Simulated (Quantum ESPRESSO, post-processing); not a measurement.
# 1T-HfS2, 2 layers, AA stacking: a series in biaxial strain, part 2 of 2

Aim: how the results for 1T-HfS2, 2 layers, AA stacking change with biaxial strain.

Quantum ESPRESSO 7.5; plane-wave DFT, PBE, GBRV ultrasoft pseudopotentials.

So far. Step 9 (Relaxing the ions, 3 %): The relaxation lowers the energy by 9 meV an atom.

### 10. Ground state, 3 %

Level of this step: plane-wave DFT, PBE, GBRV ultrasoft pseudopotentials (Quantum ESPRESSO 7.5).

m7.scf.in reads:

```
&control
  prefix = 'm7.scf'
  outdir = './out'
  pseudo_dir = './pseudo'
  calculation = 'scf'
  tprnfor = .true.
/
&system
  ibrav = 0
  nat = 6
  ntyp = 2
  ecutwfc = 40
  ecutrho = 200
  occupations = 'smearing'
  smearing = 'fd'
  degauss = 0.002
  nbnd = 28
/
&electrons
  conv_thr = 1e-09
  mixing_beta = 0.4
  electron_maxstep = 120
  mixing_mode = 'plain'
/
ATOMIC_SPECIES
  S   32.0600  s_pbe_v1.4.uspp.F.UPF
  Hf  178.4900  hf_pbe_v1.uspp.F.UPF
CELL_PARAMETERS angstrom
  3.72502003827000 0.00000000000000 0.00000000000000
  -1.86251001965000 3.22596198275000 0.00000000000000
  0.00000000000000 0.00000000000000 24.62431838100000
ATOMIC_POSITIONS crystal
  S   0.666666666700 0.333333333300 0.325873396900
  Hf  0.000000000000 0.000000000000 0.382880678400
  S   0.333333333300 0.666666666700 0.439770619000
  S   0.666666666700 0.333333333300 0.560229381000
  Hf  0.000000000000 0.000000000000 0.617119321600
  S   0.333333333300 0.666666666700 0.674126603100
K_POINTS automatic
  12 12 1 0 0 0
```

Command:

```sh
> OMP_NUM_THREADS=1 mpirun -n 4 pw.x -nk 4 -in m7.scf.in > m7.scf.out
```

The job ended after 57 s (4 MPI ranks of Arm Neoverse V1, shared host; peak memory 1 GiB).

Read from the output:

```
free energy                          : -5646.5686 eV
Fermi energy                         : 0.438 eV
valence top, on the run's zero       : -0.3252 eV
conduction bottom, on the run's zero : 1.191 eV
gap by band count                    : 1.516 eV
```

### 11. Relaxing the ions, 4 %

Level of this step: plane-wave DFT, PBE-D3(BJ), GBRV ultrasoft pseudopotentials (Quantum ESPRESSO 7.5).

m8.relax.in reads:

```
&control
  prefix = 'm8.relax'
  outdir = './out'
  pseudo_dir = './pseudo'
  nstep = 40
  forc_conv_thr = 0.0003
  calculation = 'relax'
  tstress = .true.
/
&system
  ibrav = 0
  nat = 6
  ntyp = 2
  ecutwfc = 50
  ecutrho = 250
  vdw_corr = 'grimme-d3'
  dftd3_version = 4
  occupations = 'smearing'
  smearing = 'fd'
  degauss = 0.002
/
&electrons
  conv_thr = 1e-09
  mixing_beta = 0.4
  electron_maxstep = 120
  mixing_mode = 'plain'
/
&ions
/
ATOMIC_SPECIES
  S   32.0600  s_pbe_v1.4.uspp.F.UPF
  Hf  178.4900  hf_pbe_v1.uspp.F.UPF
CELL_PARAMETERS angstrom
  3.76118528136000 0.00000000000000 0.00000000000000
  -1.88059264120000 3.25728200200000 0.00000000000000
  0.00000000000000 0.00000000000000 24.62431838100000
ATOMIC_POSITIONS crystal
  S   0.666666666700 0.333333333300 0.322981570700
  Hf  0.000000000000 0.000000000000 0.382025112400
  S   0.333333333300 0.666666666700 0.440948283700
  S   0.666666666700 0.333333333300 0.559051716300
  Hf  0.000000000000 0.000000000000 0.617974887600
  S   0.333333333300 0.666666666700 0.677018429300
K_POINTS automatic
  12 12 1 0 0 0
```

Command:

```sh
> OMP_NUM_THREADS=1 mpirun -n 4 pw.x -nk 4 -in m8.relax.in > m8.relax.out
```

Wall time 18 min (4 MPI ranks); peak memory 1.5 GiB.

Step by step:

```csv
step,energy less that of the first step (eV),largest force (eV/Å)
1,0.0000,0.6989
2,-0.0359,0.5546
3,-0.0654,0.3940
4,-0.0902,0.1505
5,-0.0940,0.0141
6,-0.0940,0.0125
7,-0.0940,0.0126
8,-0.0941,0.0136
9,-0.0941,0.0147
10,-0.0942,0.0157
11,-0.0944,0.0168
12,-0.0946,0.0178
13,-0.0949,0.0184
14,-0.0953,0.0187
15,-0.0957,0.0176
16,-0.0961,0.0133
17,-0.0961,0.0086
18,-0.0961,0.0057
```

The atoms that moved most (Å):

```csv
atom,dx,dy,dz,length
S1,0.000,0.000,0.119,0.119
S6,0.000,0.000,-0.119,0.119
Hf5,0.000,0.000,-0.051,0.051
Hf2,0.000,0.000,0.051,0.051
S4,0.000,0.000,0.016,0.016
S3,0.000,0.000,-0.016,0.016
```

The relaxed structure:

```xyz
6
Lattice="3.7612 0.0000 0.0000 -1.8806 3.2573 0.0000 0.0000 0.0000 24.6243" Properties=species:S:1:pos:R:3
S     1.8806    1.0858    8.0724
Hf    0.0000    0.0000    9.4585
S     0.0000    2.1715   10.8416
S     1.8806    1.0858   13.7828
Hf    0.0000    0.0000   15.1659
S     0.0000    2.1715   16.5519
```

The relaxation lowers the energy by 16 meV an atom.

This step gave:

| Property | Result |
| --- | --- |
| free energy | -5648.0397 eV |
| Fermi energy | 0.3774 eV |

### 12. Self-consistent run, 4 %

Level of this step: plane-wave DFT, PBE, GBRV ultrasoft pseudopotentials (Quantum ESPRESSO 7.5).

m8.scf.in reads:

```
&control
  prefix = 'm8.scf'
  outdir = './out'
  pseudo_dir = './pseudo'
  calculation = 'scf'
  tprnfor = .true.
/
&system
  ibrav = 0
  nat = 6
  ntyp = 2
  ecutwfc = 40
  ecutrho = 200
  occupations = 'smearing'
  smearing = 'fd'
  degauss = 0.002
  nbnd = 28
/
&electrons
  conv_thr = 1e-09
  mixing_beta = 0.4
  electron_maxstep = 120
  mixing_mode = 'plain'
/
ATOMIC_SPECIES
  S   32.0600  s_pbe_v1.4.uspp.F.UPF
  Hf  178.4900  hf_pbe_v1.uspp.F.UPF
CELL_PARAMETERS angstrom
  3.76118528136000 0.00000000000000 0.00000000000000
  -1.88059264120000 3.25728200200000 0.00000000000000
  0.00000000000000 0.00000000000000 24.62431838100000
ATOMIC_POSITIONS crystal
  S   0.666666666700 0.333333333300 0.327822813500
  Hf  0.000000000000 0.000000000000 0.384110159500
  S   0.333333333300 0.666666666700 0.440278215700
  S   0.666666666700 0.333333333300 0.559721784300
  Hf  0.000000000000 0.000000000000 0.615889840500
  S   0.333333333300 0.666666666700 0.672177186500
K_POINTS automatic
  12 12 1 0 0 0
```

Command:

```sh
> OMP_NUM_THREADS=1 mpirun -n 4 pw.x -nk 4 -in m8.scf.in > m8.scf.out
```

Run time: 60 s. Hardware: 4 MPI ranks; peak memory 1.1 GiB.

This step gave:

```
free energy                          : -5646.4996 eV
Fermi energy                         : 0.444 eV
valence top, on the run's zero       : -0.3944 eV
conduction bottom, on the run's zero : 1.144 eV
gap by band count                    : 1.538 eV
```

### 13. The series side by side

The series in one table, energies over the lowest:

```csv
biaxial strain,energy (eV),gap along the path (eV),upper vacuum level over the valence top of the mesh (eV),lower vacuum level over that top (eV)
-4 %,0.2346,0.5849,5.994,5.994
-3 %,0.1277,0.7487,6.098,6.098
-2 %,0.0551,0.9051,6.195,6.195
-1 %,0.0124,1.051,6.285,6.285
0 %,0.0000,1.188,6.365,6.365
1 %,0.0151,1.317,6.44,6.44
2 %,0.0565,1.437,6.507,6.507
3 %,0.1212,1.516,6.534,6.534
4 %,0.2087,1.538,6.501,6.501
```

### 14. Worked from the printed numbers

A parabola through the energies within ±2 % has E = 139.66 eV × ε² +0.055 eV × ε; for the curvature, over A = 11.327 Å² this is 139.66 × 1/11.327 × 16.02 = 198 N/m.

### 15. Outcome

```
C11 + C12                                                               : 198 N/m
gap along the path, at -4 % and at 4 %                                  : 0.58, 1.54 eV
upper vacuum level over the valence top of the mesh, at -4 % and at 4 % : 5.99, 6.50 eV
lower vacuum level over that top, at -4 % and at 4 %                    : 5.99, 6.50 eV
```

What this shows: The series holds 9 members; C11 + C12: 198 N/m (PBE, GBRV ultrasoft; energies at PBE-D3(BJ), GBRV ultrasoft). The energy is lowest near zero strain. From -4 % to 4 % the gap along the path rises from 0.58 to 1.54 eV. From -4 % to 4 % the upper vacuum level over the valence top of the mesh goes from 5.99 to 6.50 eV by way of 6.53 at 3 %. From -4 % to 4 % the lower vacuum level over that top goes from 5.99 to 6.50 eV by way of 6.53 at 3 %. Semilocal gaps are too small; the 1×1 cell can't ripple over many cells under compression as a free sheet would. No spin-orbit coupling.

[Logs are printed without paths, hosts, clocks, repeated set-up lines and the standing remarks that a program may print on its own settings, such as how far it seeks lower states.]

[Hosts, paths, dates, database ids (printed as entryN), source tags and the programs' standing remarks are cut or masked in the printed files.]

[Maps of the electrostatic potential energy from the unnamed code leave out the sawtooth potential of an applied field or a dipole correction, so their vacuum need not be flat; planar profiles and work functions include it.]
